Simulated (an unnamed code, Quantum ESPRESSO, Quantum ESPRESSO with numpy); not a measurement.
# KNaF2 (invented, alpha-NaFeO2 type): band edges in two programs, part 3 of 6

Wanted: the same band-edge quantities of KNaF2 (invented, alpha-NaFeO2 type) from two programs at one cell.

Quantum ESPRESSO 7.5 and the unnamed code; DFT PBEsol, scalar-relativistic, plane waves, GBRV ultrasoft pseudopotentials (the session's first sound run).

So far, gap on the ground-state mesh (eV): step 2 (ground state, Quantum ESPRESSO) 6.07.

### Step 4. Effective masses, Quantum ESPRESSO

Central differences along 13 directions give the curvature at each extremum. Two step lengths are used, which the caption names.

File bands.in:

```
 &control
  verbosity = 'high'
    calculation='bands',
    prefix='x',
    outdir='./tmp',
    pseudo_dir='./pseudo',
 /
 &system
  nbnd = 26
    ibrav=0,
    nat=4,
    ntyp=3,
    ecutwfc=45.0,
    ecutrho=270.0,
    occupations='fixed',
 /
 &electrons
  diago_full_acc = .true.
  diago_thr_init = 1.0d-9
    conv_thr=1.0d-12,
    mixing_beta=0.7,
    electron_maxstep=100,
 /
ATOMIC_SPECIES
 Na     22.9898  Na.upf
 K      39.0983  K.upf
 F      18.9984  F.upf
CELL_PARAMETERS angstrom
     1.750965022    1.010920127    5.801331318
    -1.750965022    1.010920127    5.801331318
     0.000000000   -2.021840254    5.801331318
ATOMIC_POSITIONS crystal
 Na     0.000000000   0.000000000   0.000000000
 K      0.500000000   0.500000000   0.500000000
 F      0.259784752   0.259784752   0.259784752
 F      0.740215248   0.740215248   0.740215248
K_POINTS crystal
 159
   0.000000000  0.000000000  0.000000000 1
   0.002229398 -0.002229398  0.000000000 1
   0.001287143  0.001287143 -0.002574287 1
   0.007386484  0.007386484  0.007386484 1
   0.002486570 -0.000666274 -0.001820296 1
   0.000666274 -0.002486570  0.001820296 1
   0.006799456  0.003646611  0.005223033 1
  -0.003646611 -0.006799456 -0.005223033 1
      [... 151 more points cut here ...]
```

Launch:

```
OMP_NUM_THREADS=1 mpirun -n 4 pw.x -nk 4 -in bands.in > bands.out
```

Log:

```text
[banner, memory and clock lines left out]
Program PWSCF v.7.5

     Atomic positions and unit cell read from directory:
     ./tmp/x.save/

     Message from routine setup:
     using ibrav=0 with symmetry is DISCOURAGED, use correct ibrav instead

     G-vector sticks info

     bravais-lattice index     =            0
     lattice parameter (alat)  =      11.6096  a.u.
     unit-cell volume          =     415.7860 (a.u.)^3
     number of atoms/cell      =            4
     number of atomic types    =            3
     number of electrons       =        32.00
     number of Kohn-Sham states=           26
     kinetic-energy cutoff     =      45.0000  Ry
     charge density cutoff     =     270.0000  Ry
     Exchange-correlation= SLA  PW   PSX  PSC
                           (   1   4  10   8   0   0   0)

     celldm(1)=  11.609639  celldm(2)=   0.000000  celldm(3)=   0.000000
     celldm(4)=   0.000000  celldm(5)=   0.000000  celldm(6)=   0.000000

     crystal axes: (cart. coord. in units of alat)
               a(1) = (   0.285008   0.164550   0.944295 )
               a(2) = (  -0.285008   0.164550   0.944295 )
               a(3) = (   0.000000  -0.329099   0.944295 )

     reciprocal axes: (cart. coord. in units 2 pi/alat)
               b(1) = (  1.754334  1.012865  0.352997 )
               b(2) = ( -1.754334  1.012865  0.352997 )
               b(3) = (  0.000000 -2.025731  0.352997 )

     PseudoPot. # 1 for Na read from file:
     ./pseudo/Na.upf
     Pseudo is Ultrasoft, Zval =  9.0
     Using radial grid of  819 points,  5 beta functions with:
                l(1) =   0
                l(2) =   0
                l(3) =   1
                l(4) =   1
                l(5) =   2
     Q(r) pseudized with  8 coefficients,  rinner =    1.250   1.250   1.250
                                                       1.250   1.250

     PseudoPot. # 2 for K  read from file:
     ./pseudo/K.upf
     Pseudo is Ultrasoft + core correction, Zval =  9.0
     Using radial grid of  841 points,  6 beta functions with:
                l(1) =   0
                l(2) =   0
                l(3) =   1
                l(4) =   1
                l(5) =   2
                l(6) =   2
     Q(r) pseudized with  6 coefficients,  rinner =    1.500   1.500   1.500
                                                       1.500   1.500

     PseudoPot. # 3 for F  read from file:
     ./pseudo/F.upf
     Pseudo is Ultrasoft, Zval =  7.0
     Using radial grid of  799 points,  4 beta functions with:
                l(1) =   0
                l(2) =   0
                l(3) =   1
                l(4) =   1
     Q(r) pseudized with  8 coefficients,  rinner =    0.950   0.950   0.950

     atomic species   valence    mass     pseudopotential
     Na                9.00    22.98980     Na( 1.00)
     K                 9.00    39.09830     K ( 1.00)
     F                 7.00    18.99840     F ( 1.00)

     12 Sym. Ops., with inversion, found

   Cartesian axes

     site n.     atom                  positions (alat units)
         1        Na     tau(   1) = (   0.0000000   0.0000000   0.0000000  )
         2        K      tau(   2) = (   0.0000000   0.0000000   1.4164430  )
         3        F      tau(   3) = (   0.0000000   0.0000000   0.7359406  )
         4        F      tau(   4) = (  -0.0000000  -0.0000000   2.0969454  )

   Crystallographic axes

     site n.     atom                  positions (cryst. coord.)
         1        Na     tau(   1) = (  0.0000000  0.0000000  0.0000000  )
         2        K      tau(   2) = (  0.5000000  0.5000000  0.5000000  )
         3        F      tau(   3) = (  0.2597848  0.2597848  0.2597848  )
         4        F      tau(   4) = (  0.7402152  0.7402152  0.7402152  )

     number of k points=   159
                       cart. coord. in units 2pi/alat
        k(    1) = (   0.0000000   0.0000000   0.0000000), wk =   0.0125786
        k(    2) = (   0.0078222   0.0000000  -0.0000000), wk =   0.0125786
        k(    3) = (   0.0000000   0.0078222  -0.0000000), wk =   0.0125786
        k(    4) = (   0.0000000   0.0000000   0.0078222), wk =   0.0125786
        k(    5) = (   0.0055311   0.0055311   0.0000000), wk =   0.0125786
        k(    6) = (   0.0055311  -0.0055311  -0.0000000), wk =   0.0125786
        [...]

                       cryst. coord.
        k(    1) = (   0.0000000   0.0000000   0.0000000), wk =   0.0125786
        k(    2) = (   0.0022294  -0.0022294  -0.0000000), wk =   0.0125786
        k(    3) = (   0.0012871   0.0012871  -0.0025743), wk =   0.0125786
        k(    4) = (   0.0073865   0.0073865   0.0073865), wk =   0.0125786
        k(    5) = (   0.0024866  -0.0006663  -0.0018203), wk =   0.0125786
        k(    6) = (   0.0006663  -0.0024866   0.0018203), wk =   0.0125786
        [...]

     Dense  grid:    31101 G-vectors     FFT dimensions: (  64,  64,  64)

     Smooth grid:    16949 G-vectors     FFT dimensions: (  50,  50,  50)

     The potential is recalculated from file :
     ./tmp/x.save/charge-density

     Starting wfcs are   21 randomized atomic wfcs +    5 random wfcs

     Band Structure Calculation
     Davidson diagonalization with overlap

     Computing kpt #:     1  of    40 on this pool

     Computing kpt #:     2  of    40 on this pool

     Computing kpt #:     3  of    40 on this pool

     Computing kpt #:     4  of    40 on this pool

     Computing kpt #:     5  of    40 on this pool

     Computing kpt #:     6  of    40 on this pool

     Computing kpt #:     7  of    40 on this pool

     Computing kpt #:     8  of    40 on this pool

     Computing kpt #:     9  of    40 on this pool

     Computing kpt #:    10  of    40 on this pool

     Computing kpt #:    11  of    40 on this pool

     Computing kpt #:    12  of    40 on this pool

     Computing kpt #:    13  of    40 on this pool

     Computing kpt #:    14  of    40 on this pool

     Computing kpt #:    15  of    40 on this pool

     Computing kpt #:    16  of    40 on this pool

[...]
c_bands:  1 eigenvalues not converged

[...]
c_bands:  1 eigenvalues not converged

[...]
Computing kpt #:    33  of    40 on this pool

     Computing kpt #:    34  of    40 on this pool

     Computing kpt #:    35  of    40 on this pool

     Computing kpt #:    36  of    40 on this pool

     Computing kpt #:    37  of    40 on this pool

     Computing kpt #:    38  of    40 on this pool

     Computing kpt #:    39  of    40 on this pool

     Computing kpt #:    40  of    40 on this pool

     ethr =  1.00E-09,  avg # of iterations = 62.9

     End of band structure calculation

          k = 0.0000 0.0000 0.0000 (  2111 PWs)   bands (ev):

   -45.6613 -24.5947 -18.0724 -17.7152 -17.7152 -17.4389 -17.1300  -7.9790
    -7.8169  -7.8169   0.1666   0.9915   0.9915   1.3054   1.3054   1.3567
     7.4231  10.6285  11.8059  12.7999  12.7999  14.6743  14.6743  15.6348
    19.9243  20.1520

          k = 0.0078 0.0000-0.0000 (  2113 PWs)   bands (ev):

   -45.6613 -24.5947 -18.0724 -17.7154 -17.7152 -17.4388 -17.1300  -7.9791
    -7.8170  -7.8169   0.1667   0.9915   0.9915   1.3052   1.3054   1.3566
     7.4235  10.6287  11.8056  12.8000  12.8001  14.6743  14.6744  15.6348
    19.9238  20.1483

          k = 0.0000 0.0078-0.0000 (  2111 PWs)   bands (ev):

   -45.6613 -24.5947 -18.0724 -17.7154 -17.7152 -17.4388 -17.1300  -7.9791
    -7.8170  -7.8169   0.1667   0.9915   0.9915   1.3052   1.3054   1.3566
     7.4236  10.6287  11.8056  12.8000  12.8002  14.6744  14.6744  15.6349
    19.9238  20.1483

          k = 0.0000 0.0000 0.0078 (  2111 PWs)   bands (ev):

   -45.6613 -24.5947 -18.0724 -17.7152 -17.7152 -17.4390 -17.1299  -7.9790
    -7.8169  -7.8169   0.1667   0.9916   0.9916   1.3054   1.3054   1.3565
     7.4235  10.6282  11.8054  12.7999  12.7999  14.6743  14.6743  15.6350
    19.9243  20.1517

     [... levels at further points cut ...]
          k =-0.1576 1.3425 0.0310 (  2115 PWs)   bands (ev):

   -45.6584 -24.4899 -18.0275 -17.8737 -17.7362 -17.2809 -17.1424  -8.3459
    -8.0361  -7.9819   0.3388   0.4687   0.8764   1.0827   1.1311   1.2523
    10.2687  10.4948  11.9693  12.4949  14.3169  14.4815  15.1809  16.2603
    18.1339  18.7295

     XML data file, pseudopotentials, collected wavefunctions
```

Numbers from this step:

```yaml
gap: 6.066 eV
least_direct_gap_at_the_extrema: 6.066 eV
```

Principal masses from central differences at 0.008 and 0.03 1/Å; none where several bands meet, where no mass tensor could be fitted or where the gap at the point is too small for a parabola; 0.04 and 0.08 1/Å away from Γ, extrapolated to zero step, since the plane-wave count jumps with k. Band extrema:

```
      band             point      k1     k2       k3  valleys in the zone  degeneracy  E - E_VBM (eV)  direct gap there (eV)  m1 (m_e)  m2 (m_e)  m3 (m_e)  DOS mass of one valley (m_e)  conductivity mass (m_e)  non-parabolicity (1/eV)
conduction                 Γ       0      0        0                    1           1           6.066                  6.066     0.533     0.535     0.557                         0.541                    0.541                        -
   valence                 Γ       0      0        0                    1           1               0                  6.066      1.26      4.84      4.84                          3.09                     2.49                        -
   valence  (0.24,0.36,0.62)  0.2424  0.358  -0.3848                   12           1         -0.1018                  9.089      2.19      9.06      15.1                          6.69                     4.73                        -
```

Cartesian directions of the cell. Directional masses, by row:

```
      band             point  branch from the edge  offset from the edge (eV)  m along 100 (m_e)  m along 010 (m_e)  m along 001 (m_e)  m along 110 (m_e)  m along 101 (m_e)  m along 011 (m_e)  m along 111 (m_e)
conduction                 Γ                     1                          0              0.536              0.533              0.557              0.533              0.545              0.545              0.541
   valence                 Γ                     1                          0               4.75               4.75               1.24               4.75               2.02               2.01               2.51
   valence                 Γ                     2                     0.0512               9.74               9.78               5.65               9.76               7.26                  6               9.21
   valence                 Γ                     3                     0.0512               1.24               1.24               5.65               1.24               1.99               2.11                1.6
   valence  (0.24,0.36,0.62)                     1                          0               5.18               9.29                  3               6.63               2.26               4.11               2.88
   valence  (0.24,0.36,0.62)                     2                     0.1004                  -               7.44               13.2                  -               8.37               6.35               10.9
```

The refined gap is 6.066 eV, within a few meV of the value on the ground-state mesh.

### Step 5. Transport from the interpolated bands, Quantum ESPRESSO

The bands are interpolated by star functions and summed on a fine mesh. With rigid bands and one relaxation time τ, the Seebeck coefficient is free of τ and the conductivities scale with it.

This step: DFT PBEsol, scalar-relativistic, plane waves, GBRV ultrasoft pseudopotentials (Quantum ESPRESSO with numpy post-processing).

Numbers from this step:

```yaml
hole_density_of_states_mass_at_300_k: 7.58 m_e, all valleys
electron_density_of_states_mass_at_300_k: 0.543 m_e, all valleys; rough where light
gap_used: 6.066 eV
```

Mean of the diagonal. The Seebeck coefficient by n-type doping:

```
n-type doping (cm^-3)  300 K (μV/K)  600 K (μV/K)  900 K (μV/K)
               1.0e17          -611          -702          -756
               1.0e18          -413          -504          -558
               3.0e18          -320          -410          -464
               1.0e19          -222          -308          -361
               3.0e19          -141          -219          -269
               1.0e20         -73.5          -132          -176
               3.0e20         -37.5         -73.1          -104
               1.0e21         -17.6         -34.6         -51.4
```

Mean of the diagonal. The Seebeck coefficient by p-type doping:

```
p-type doping (cm^-3)  300 K (μV/K)  600 K (μV/K)  900 K (μV/K)
               1.0e17          1028          1147          1185
               1.0e18           829           949           986
               3.0e18           735           854           892
               1.0e19           631           750           788
               3.0e19           537           656           693
               1.0e20           436           552           590
               3.0e20           349           458           495
               1.0e21           263           356           391
```

Settings: bands on 12×12×12 points, 1087 star functions (5 a point), sums on 81×81×81; no shift of the gap.

### Step 6. Deformation potentials, Quantum ESPRESSO

Levels of different cells share no zero. Differences between bands need none; single edges are taken against the potential at the nuclei and a deep semicore band.

Numbers from this step:

- modulus for uniform scaling (Voigt): 39.2 GPa
- conduction volume potential: -1.194 eV, from the deepest semicore band
- valence volume potential: 3.566 eV, from the deepest semicore band
- longitudinal constants: 63.7, 63.7, 68.6 GPa, along x, y and z of the run's Cartesian frame, ions relaxed
- bulk modulus: 39 GPa
- volume deformation potential of the gap: -4.761 eV, dE_gap/dlnV

Central differences at +-0.01; hydro per unit volume strain; mean over a degenerate set; potential at the nuclei: smooth potential under a Gaussian of 0.2 Å, mean over atoms; neither reference gives absolute potentials; axial rows are left out, since a level close to the edge can cross it under strain. Deformation, by row:

```
strain        band  point  kx (Å⁻¹)  ky (Å⁻¹)  kz (Å⁻¹)  dE/d(strain), from the electrostatic potential at the nuclei (eV)  the same from the deepest semicore band (eV)  lowest branch less the mean (eV)  highest branch less the mean (eV)
 hydro  conduction      Γ         0         0         0                                                             -3.385                                        -1.194                                 -                                  -
 hydro     valence      Γ         0         0         0                                                              1.376                                         3.566                                 -                                  -
```

One per cent more volume, by uniform scaling, moves the gap of 6.07 eV by -48 meV.

[end of part 3 of 6]

[Launcher and loader lines and one remark on files are left out of these logs.]

[Logs are printed without paths, hosts, clocks, repeated set-up lines and the standing remarks that a program may print on its own settings, such as how far it seeks lower states.]

[Hosts, paths, dates, database ids (printed as entryN), source tags and the programs' standing remarks are cut or masked in the printed files.]
